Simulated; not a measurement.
# Lattice dynamics of GaSb (model cell, started as rocksalt type)

Wanted: vibrations and spectra of GaSb (model cell, started as rocksalt type); the cell is already relaxed. After the zone centre comes a 4×4×4 q mesh on a 12×12×12 k mesh.

Main program and level: unnamed code; DFT LDA, scalar-relativistic, plane waves, PAW.

The structure was built from a prototype and need not be the compound's stable phase.

## 1. The starting structure

The structure is cubic, space group Fm-3m (No. 225). The conventional cell has a = 5.645 Å, b = 5.645 Å, c = 5.645 Å, α = 90.00°, β = 90.00°, γ = 90.00°. Nearest to Ga lie 6 Sb at 2.82 Å. Sb has 6 Ga at 2.82 Å nearest. Farther neighbours are not listed.

Coordinates:

```cif
data_structure
_symmetry_space_group_name_H-M 'P 1'
_symmetry_Int_Tables_number 1
_cell_length_a 3.9917
_cell_length_b 3.9917
_cell_length_c 3.9917
_cell_angle_alpha 60.000
_cell_angle_beta 60.000
_cell_angle_gamma 60.000
_cell_volume 44.98
loop_
_atom_site_label
_atom_site_type_symbol
_atom_site_fract_x
_atom_site_fract_y
_atom_site_fract_z
_atom_site_occupancy
Ga1 Ga 0.00000 0.00000 0.00000 1
Sb2 Sb 0.50000 0.50000 0.50000 1
```

## 2. Linear response at the zone centre

The cell comes from relaxations at this level that are not shown. The zone centre comes first: it holds the modes that light can see, as far as symmetry allows. No field response is asked, since the mesh shows no gap.

File input.yaml:

```yaml
crystal:
  lattice:
    - [0.0, 2.8225905419, 2.8225905419]
    - [2.8225905419, 0.0, 2.8225905419]
    - [2.8225905419, 2.8225905419, 0.0]
  atoms:
    - { symbol: Ga, position: [0.0, 0.0, 0.0] }
    - { symbol: Sb, position: [0.5, 0.5, 0.5] }
kpoints:
  mp_grid: { grid: [12, 12, 12] }
hamiltonian:
  xc: lda
scf:
  occupations: { method: methfessel_paxton, width: 0.15 }
output:
  eigenvalues: true
phonons:
  method: dfpt
```

Command:

```
dft run input.yaml --threads 4 --pin off --max-ram 7168MiB --backend cpu --events-out ev --progress --plain --runs-dir out
```

Numbers of over 12 decimals in the logs are rounded to 6 here.

Output:

```text
Engine: dft, x86_64-unknown-linux-gnu
Pseudopotentials: kind: paw
Pseudopotential: Ga, paw, valence charge 13, recommended cutoff 420 eV (normal), Ga.paw
Pseudopotential: Sb, paw, valence charge 15, recommended cutoff 420 eV (normal), Sb.paw
Functional definition: SPW92
  exchange = slater_x
  correlation = pw_c
Crystal: 2 atoms, lattice volume = 44.975 Å³
Basis set: ecut = 420 eV, 893 PW (Γ), exchange–correlation on 54×54×54 points (8 copies of the dense FFT grid, shifted against one another)
Bands: 18, of which v1, the nominal top of the filled ones, is band 14 counted from 1 (13 counted from 0)
Symmetry: 48 space group operations
k-points: 163 of 1728 (irreducible under 8 space group operations, time reversal used)
Non-local potential: Ga, projectors of the file, l = 0: 2, l = 1: 2, l = 2: 3, l = 3: 1
Non-local potential: Sb, projectors of the file, l = 0: 2, l = 1: 2, l = 2: 2, l = 3: 2
PAW form: soft (Blöchl's): semilocal exchange-correlation on the pseudo side does not see the compensation charge
PAW frozen core: Ga, regenerated for the run's functional, and the local potential with it (the file was generated under x = pbe(κ = 0.804, μ = 0.219515), c = pbe(β = 0.066725))
PAW frozen core: Sb, regenerated for the run's functional, and the local potential with it (the file was generated under x = pbe(κ = 0.804, μ = 0.219515), c = pbe(β = 0.066725))
PAW one-centre angular grid: Ga, 590 points (default); XC on 64 Gauss nodes
PAW one-centre angular grid: Sb, 590 points (default); XC on 64 Gauss nodes
Initial density: superposition of atomic densities (neutral atoms: chi_scale 0, normalization atom), corrected by the library's trained network
Initial wavefunctions: pseudopotential atomic-orbital guess
Functional: x = slater, c = lda
SCF iter   1: F=—  HF=-10042.746375 eV  |F-HF|=—  |Δ(HF+E_count)|=         —  Δρ=6.79e-3  dr2=7.19e-3  ethr=1.77e-3  ⟨swp⟩=5.2  Hψ=13989  notcnv=0
preconditioner: auto → Kerker (q_TF=auto, 2.521 Å⁻¹)  [metal: Δε(μ)=0.012 eV  Ē_g=21.420 eV  σ=0.150 eV  W_gap=0.07  n_scr=14 (ndim 8)  ℏωp=29.3 eV  f_vac=0.000  D(μ)=1.22/eV (n_scr^D=8)]
SCF iter   2: F=—  HF=-10042.742860 eV  |F-HF|=—  |Δ(HF+E_count)|=   3.51e-3  S|Δr|=    0.00e0  Δρ=3.54e-3  dr2=2.20e-3  ethr=2.57e-5  ⟨swp⟩=2.0  Hψ=5116  notcnv=0
SCF iter   3: F=—  HF=-10042.742384 eV  |F-HF|=—  |Δ(HF+E_count)|=   4.76e-4  S|Δr|=    0.00e0  Δρ=8.44e-4  dr2=1.24e-4  ethr=7.87e-6  ⟨swp⟩=2.0  Hψ=5104  notcnv=0
SCF iter   4: F=—  HF=-10042.742231 eV  |F-HF|=—  |Δ(HF+E_count)|=   1.53e-4  S|Δr|=    0.00e0  Δρ=2.37e-4  dr2=2.25e-5  ethr=4.42e-7  ⟨swp⟩=2.0  Hψ=4381  notcnv=0
SCF iter   5: F=—  HF=-10042.742226 eV  |F-HF|=—  |Δ(HF+E_count)|=   4.49e-6  S|Δr|=    0.00e0  Δρ=1.32e-4  dr2=3.61e-6  ethr=8.02e-8  ⟨swp⟩=2.0  Hψ=5218  notcnv=0
SCF iter   6: F=—  HF=-10042.742224 eV  |F-HF|=—  |Δ(HF+E_count)|=   2.30e-6  S|Δr|=    0.00e0  Δρ=2.13e-5  dr2=2.10e-7  ethr=1.29e-8  ⟨swp⟩=2.0  Hψ=5214  notcnv=0
SCF iter   7: F=—  HF=-10042.742224 eV  |F-HF|=—  |Δ(HF+E_count)|=   4.19e-7  S|Δr|=    0.00e0  Δρ=7.00e-6  dr2=2.22e-8  ethr=7.51e-10  ⟨swp⟩=3.0  Hψ=5618  notcnv=0
SCF iter   8: F=—  HF=-10042.742224 eV  |F-HF|=—  |Δ(HF+E_count)|=   1.05e-8  S|Δr|=    0.00e0  Δρ=1.07e-6  dr2=5.52e-10  ethr=7.93e-11  ⟨swp⟩=2.0  Hψ=5206  notcnv=0
SCF iter   9: F=—  HF=-10042.742224 eV  |F-HF|=—  |Δ(HF+E_count)|=  2.16e-10  S|Δr|=    0.00e0  Δρ=3.18e-7  dr2=3.84e-11  ethr=1.97e-12  ⟨swp⟩=2.0  Hψ=5182  notcnv=0
SCF iter  10: F=-10042.742224 eV  HF=-10042.742224 eV  |F-HF|=1.82e-12  |Δ(HF+E_count)|=  2.00e-11  S|Δr|=    0.00e0  Δρ=3.46e-8  dr2=6.21e-13  ethr=1.00e-12  ⟨swp⟩=5.9  Hψ=12786  notcnv=0
SCF 1 converged in 10 iterations: F = -10042.742224 eV  dr2 = 6.21e-13
  greatest PAW one-centre occupation: 0.998 electrons in one spin orbital (limit 2), on the Sb atom at site 1 (counted from 0), in its partial waves of l = 2
DFPT response loops at Γ: preconditioner auto → Kerker (q_TF=auto, 2.521 Å⁻¹) (partly filled bands, converged f_vac=0.000); β = 1.00, the filter's whole step (`scf.mixing.beta` (0.50) is not read by the response loops under this deck's `scf.mixing.preconditioner`; to damp them name `kerker` or `kerker_dos`, under which they read `scf.mixing.beta`, and type it under 1.00, their step now; both keys bind the ground state too); Broyden in place of MSR1
SCF converged after 10 iterations
Stability not checked: this state was not tested for a lower state beside it, because cold or Methfessel-Paxton smearing, or corrected tetrahedra, fill the levels in a way that the test cannot read (fill_not_monotonic; see scf.lower_state_search)
Free energy (F): -10042.742224 eV
Harris-Foulkes:  -10042.742224 eV  (|F-HF|=1.82e-12)
Internal energy: -10042.742324 eV  (E = F + TS)
E sigma→0 (E₀):  -10042.742249 eV
Entropy (-TS):   0.000100 eV (0.050 meV/atom)
Fermi energy:    10.525135 eV
--- Per-component energies (eV) ---
  E_band       = -183.162922
  E_kinetic    = 325.588628
  E_local      = -3304.749901  (includes V_loc(G=0)·N_el)
  E_nonlocal   = 791.610360
  E_hartree    = 1533.941823
  E_xc         = -207.862135
  E_vxc        = -157.356458  (∫ρ·V_xc dr)
  E_paw        = -6337.606850  (= ΣΔE_a)
  E_vpaw       = -906.139034  (= ΣTr[D̂ρ^β])
  E_aug_tail   = -0.000132  (compensation charges beyond the density's cutoff)
  E_ewald      = -2845.951421
  E_core_change = 2.287303  (= ΣΔE_core)
  E_smearing   = 0.000100  (= −TS)
  E_closure    = -0.000000  (closes the sum)
  Σ components = -10042.742224   (vs F -10042.742224, Δ=0.00e0)
--- Band table (eV; the first three rows and the last of 163) ---
  k-point 0: bands = [... 10 lower, -1.8845, 10.6481, 10.6481, 10.6481, 10.7237, 16.9073, 16.9073, 16.9073]
  k-point 1: bands = [... 10 lower, -1.7910, 9.1720, 10.6439, 10.6439, 11.9373, 16.3647, 16.3647, 16.5098]
  k-point 2: bands = [... 10 lower, -1.5119, 7.5721, 10.6467, 10.6467, 12.7097, 15.3645, 15.3645, 15.8240]
  k-point 162: bands = [... 10 lower, 1.7801, 4.4441, 6.1523, 6.1523, 12.8279, 13.9313, 17.4043, 17.4043]
--- Phonons (Γ-DFPT): 2 representative perturbations + reference, on 163 of 1728 k-points (Σ response iterations 6) ---
  k mesh reduced under 8 symmetry operations, with k and −k counted as one. Each operation leaves every solved perturbation unchanged. A smaller set is not used because it would not reduce the number of displacements times k-points to solve
  ASR residual: 1.521e-6 → 0.000e0 eV/Å²; symmetrization residual: 4.462e-5 eV/Å²
  ASR residual per site (eV/Å²): 2.01e-7 1.52e-6
  Γ frequencies (cm⁻¹): 0.00 0.00 0.00 121.17 121.17 121.17
  non-analytic LO–TO correction: not included (Born effective charges unavailable; polar crystals: no LO–TO splitting at Γ)
```

Elapsed: 5.2 s, on 4 threads of AMD EPYC 9R45 (Zen 5), shared host; peak memory 0.73 GiB.

The column dr2 measures how far the density is from self-consistency, as an energy; F and HF (Harris–Foulkes) agree once it is small.

This step gave:

| Item | Value |
| --- | --- |
| volume per atom | 22.49 Å³ |
| gap on the k-mesh | 0 eV |
| sum-rule residual before enforcement | 1.52e-6 eV/Å² |
| point group | m-3m |
| highest optical mode at the zone centre (no LO-TO term) | 121.2 cm⁻¹ |
| lowest optical zone-centre mode | 121.2 cm⁻¹ |

Patterns of degenerate modes are one choice out of their space. Modes at Γ, with each element's share of the kinetic energy:

| mode | frequency (cm⁻¹) | symmetry | Ga % | Sb % |
| --- | --- | --- | --- | --- |
| 1 | 0.0 | acoustic | 36 | 64 |
| 2 | 0.0 | acoustic | 36 | 64 |
| 3 | 0.0 | acoustic | 36 | 64 |
| 4 | 121.2 | T1u | 64 | 36 |
| 5 | 121.2 | T1u | 64 | 36 |
| 6 | 121.2 | T1u | 64 | 36 |

Displacements in mode 5 (121.2 cm⁻¹), the largest set to 1:
```
Ga1  1.00  0.00  0.00
Sb2 -0.57  0.00  0.00
```

Before it was imposed, the acoustic sum rule was missed by 1.5e-6 eV/Å². Small misses are needed for a sound result but don't prove that mesh and cutoff are converged. The lowest optical mode is real, 121 cm⁻¹.

[end of part 1 of 2]

[Logs are printed without paths, hosts, clocks, repeated set-up lines and the standing remarks that a program may print on its own settings, such as how far it seeks lower states.]

[Hosts, paths, dates, database ids (printed as entryN), source tags and the programs' standing remarks are cut or masked in the printed files.]
